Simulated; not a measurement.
# SiGeH2 (chair-type functionalised monolayer): band edges against the vacuum level, part 2 of 2

How far do hybrids and GW move each band edge of SiGeH2 (chair-type functionalised monolayer) on an absolute scale?

Density functionals and G0W0, plane waves, PAW, Coulomb interaction cut off across the vacuum. Known limits of the many-body steps: not at the basis limit; coarse mesh for a sheet; no spin-orbit coupling.

So far. Step 4 (PBE0, 3×3×1 mesh): The gap stands +1.61 eV against PBE. Step 5 (G0W0@PBE, 143 bands, 6×6×1 mesh): The gap on the mesh goes from 1.79 eV to 2.94 eV, a correction of +1.15 eV. Between the two edge states, bare exchange in place of the xc potential would open the gap by 5.40 eV, and correlation takes back 4.25 eV.

### 6. G0W0@PBE, 388 bands, 6×6×1 mesh

Level of this step: G0W0 on PBE, plane waves, PAW; PAW set soft_1.

Another rung: the empty bands reach about as high as the screening cutoff, so the two stay in balance.

Contents of input.yaml:

```yaml
crystal:
  lattice:
    - [3.9728191049, 0.0, 0.0]
    - [-1.9864095525, 3.4405622695, 0.0]
    - [0.0, 0.0, 30.7]
  atoms:
    - { symbol: Si, position: [0.3333333333, 0.6666666667, 0.5125844937] }
    - { symbol: Ge, position: [0.6666666667, 0.3333333333, 0.4890252892] }
    - { symbol: H, position: [0.3333333333, 0.6666666667, 0.5614593608] }
    - { symbol: H, position: [0.6666666667, 0.3333333333, 0.4385406392] }
  periodic: [true, true, false]
kpoints:
  mp_grid: { grid: [6, 6, 1] }
hamiltonian:
  xc: pbe
  pseudopotentials: { kind: paw, paw: { folder: soft_1 } }
scf:
  occupations: { method: fixed }
gw:
  n_empty_bands: 378
  ecut_chi: 54.0
  qp_bands: [v2, c2]
  qp_kpoints: band_edges
  screening: { model: contour_deformation }
```

Command:

```
dft run input.yaml --threads 4 --pin off --max-ram 17510MiB --backend cpu --events-out ev --progress --plain --runs-dir out
```

Numbers of over 12 decimals in the logs are rounded to 6 here.

Log:

```text
[...]
Crystal: 4 atoms, lattice volume = 419.630 Å³
Basis set: ecut = 420 eV, 8251 PW (Γ)
Bands: 14, of which v1, the nominal top of the filled ones, is band 10 counted from 1 (9 counted from 0)
Symmetry: 6 space group operations
[...]
k-points: 7 of 36 (time reversal used)
[...]
1    12     -0.9057    -4.4556    -2.9341    -8.0540  0.7659    -0.2215    -0.2413  root
[...]
4     9     -7.6372   -16.0452     2.6563   -12.4143  0.7110    -8.6638    -8.6118  root
     4    10     -6.6039   -14.4900     1.5165   -12.3281  0.7186    -7.2683    -7.2492  root
     4    11     -1.1860    -6.0697    -3.4437   -10.1957  0.7427    -0.4814    -0.5037  root
     4    12     -1.0832    -6.5735    -3.5538   -10.8160  0.7315    -0.3714    -0.3945  root
[key lines of the parts left out:]
SCF converged after 8 iterations
Free energy (F): -4962.242318 eV
Fermi energy:    -5.052354 eV
```

Run time: 47 s. Hardware: 4 threads of AMD EPYC 9R45, shared host; peak memory 3.8 GiB.

Numbers from this step:

```
bands summed                                 : 388
plane waves in the screening matrix          : 403
G0W0 gap on the mesh                         : 3.095 eV
k of the valence top                         : 0, 0, 0
k of the conduction bottom                   : 0, 0, 0
starting gap on the mesh                     : 1.795 eV
least direct G0W0 gap on the computed points : 3.095 eV
```

Against the run with 6×6×1 mesh, 133 empty bands, screening to 27 eV, PAW set soft_1 files, the gap moves by +0.15 eV.

### 7. G0W0@PBE, 823 bands, 6×6×1 mesh

input.yaml: that of step 6 with these lines changed.

```diff
@@ -18,5 +18,6 @@
   occupations: { method: fixed }
+  convergence: { dr2_threshold: 1.0e-10 }
 gw:
-  n_empty_bands: 378
-  ecut_chi: 54.0
+  n_empty_bands: 813
+  ecut_chi: 90.0
   qp_bands: [v2, c2]
```

Log:

```text
[...]
Crystal: 4 atoms, lattice volume = 419.630 Å³
Basis set: ecut = 420 eV, 8251 PW (Γ)
Bands: 14, of which v1, the nominal top of the filled ones, is band 10 counted from 1 (9 counted from 0)
Symmetry: 6 space group operations
[...]
k-points: 7 of 36 (time reversal used)
[...]
1    12     -0.9057    -4.4556    -3.0338    -8.0541  0.7650    -0.3275    -0.3411  root
[...]
4     9     -7.6373   -16.0452     2.4736   -12.4143  0.7080    -8.8765    -8.7946  root
     4    10     -6.6040   -14.4900     1.3290   -12.3281  0.7170    -7.4716    -7.4369  root
     4    11     -1.1861    -6.0695    -3.5698   -10.1954  0.7418    -0.6160    -0.6299  root
     4    12     -1.0833    -6.5737    -3.6981   -10.8162  0.7303    -0.5254    -0.5388  root
[key lines of the parts left out:]
SCF converged after 11 iterations
Free energy (F): -4962.242318 eV
Fermi energy:    -5.052455 eV
```

Elapsed: 3.6 min, on 4 threads; peak memory 11 GiB.

This step gave:

* bands summed: 823
* plane waves in the screening matrix: 785
* G0W0 gap on the mesh: 3.147 eV
* k of the valence top: 0, 0, 0
* k of the conduction bottom: 0, 0, 0
* starting gap on the mesh: 1.795 eV
* least direct G0W0 gap on the computed points: 3.147 eV

Against the run with 6×6×1 mesh, 378 empty bands, screening to 54 eV, PAW set soft_1 files, the gap moves by +0.05 eV.

### 8. G0W0@PBE, 1504 bands, 6×6×1 mesh

input.yaml: that of step 7 with these lines changed.

```diff
@@ -18,6 +18,5 @@
   occupations: { method: fixed }
-  convergence: { dr2_threshold: 1.0e-10 }
 gw:
-  n_empty_bands: 813
-  ecut_chi: 90.0
+  n_empty_bands: 1494
+  ecut_chi: 135.0
   qp_bands: [v2, c2]
```

Log:

```text
[...]
Crystal: 4 atoms, lattice volume = 419.630 Å³
Basis set: ecut = 420 eV, 8251 PW (Γ)
Bands: 14, of which v1, the nominal top of the filled ones, is band 10 counted from 1 (9 counted from 0)
Symmetry: 6 space group operations
[...]
k-points: 7 of 36 (time reversal used)
[...]
3    12     -1.2536    -4.3288    -3.3978    -8.1933  0.7579    -0.7774    -0.7870  root
     4     9     -7.6372   -16.0452     2.3706   -12.4143  0.7068    -9.0015    -8.8975  root ?
     4    10     -6.6039   -14.4900     1.2382   -12.3281  0.7167    -7.5724    -7.5276  root
     4    11     -1.1860    -6.0697    -3.6434   -10.1957  0.7420    -0.6928    -0.7035  root
     4    12     -1.0832    -6.5735    -3.7791   -10.8160  0.7299    -0.6105    -0.6199  root
[key lines of the parts left out:]
SCF converged after 8 iterations
Free energy (F): -4962.242318 eV
Fermi energy:    -5.052354 eV
```

Elapsed: 16 min, on 4 threads; peak memory 7.7 GiB; 62 min of CPU time.

Numbers from this step:

```yaml
bands_summed: 1504
plane_waves_in_the_screening_matrix: 1487
g0w0_gap_on_the_mesh: 3.147 eV
k_of_the_valence_top: 0, 0, 0
k_of_the_conduction_bottom: 0, 0, 0
starting_gap_on_the_mesh: 1.795 eV
least_direct_g0w0_gap_on_the_computed_points: 3.147 eV
```

Against the run with 6×6×1 mesh, 813 empty bands, screening to 90 eV, PAW set soft_1 files, the gap moves by +0.001 eV.

### 9. Edges on one scale

Energies in eV below the vacuum level of the top face. Times are wall times on 4 threads of AMD EPYC 9R45, shared host, good to a factor of about two.

```
               level   mesh  ionisation potential  electron affinity  difference     time
                 PBE  6×6×1                  5.03               3.24        1.79    1.5 s
               HSE06  3×3×1                  5.45               2.77        2.68    7.1 s
                PBE0  3×3×1                  5.82               2.42        3.40      7 s
 G0W0@PBE, 143 bands  6×6×1                  5.17               2.23        2.94     10 s
 G0W0@PBE, 388 bands  6×6×1                  5.56               2.47        3.10     47 s
 G0W0@PBE, 823 bands  6×6×1                  5.80               2.65        3.15  3.6 min
G0W0@PBE, 1504 bands  6×6×1                  5.91               2.76        3.15   16 min
```

### 10. Results

```
PBE                                            : IP 5.03 eV, EA 3.24 eV
HSE06                                          : IP 5.45 eV, EA 2.77 eV
PBE0                                           : IP 5.82 eV, EA 2.42 eV
G0W0@PBE, 1504 bands (short of the band limit) : IP 5.91 eV, EA 2.76 eV
estimated G0W0 limit                           : IP 6.05 eV, EA 2.90 eV
known limits                                   : not at the basis limit; coarse mesh for a sheet; no spin-orbit coupling
```

In words: From 143 to 1504 bands the ionisation potential grows by +0.74 eV while the gap changes by +0.21 eV. A line in one over the bands estimates limits of 6.05 eV and 2.90 eV; the pair below gives 6.01 eV for the first. Against PBE, G0W0 at that limit moves the valence edge by −1.01 eV and the conduction edge by +0.34 eV. Absolute G0W0 levels, the valence edge above all, usually converge more slowly with bands than the gap, and all values hold for this one mesh. The mesh in the plane is coarse for a sheet; gap and any exciton binding can still move on denser ones. The many-body steps are scalar-relativistic: spin-orbit coupling is not in them.

[Paths, hosts, dates, memory and timing lines, banners, echoed tables and standing remarks are left out of the program output.]

[Logs are printed without paths, hosts, clocks, repeated set-up lines and the standing remarks that a program may print on its own settings, such as how far it seeks lower states.]

[Runs of the session that timed out or met a known fault of the program may be left out.]

[Cells called generated may have been cut or substituted from an entry of the Crystallography Open Database or the Materials Project.]

[Hosts, paths, dates, database ids (printed as entryN), source tags and the programs' standing remarks are cut or masked in the printed files.]
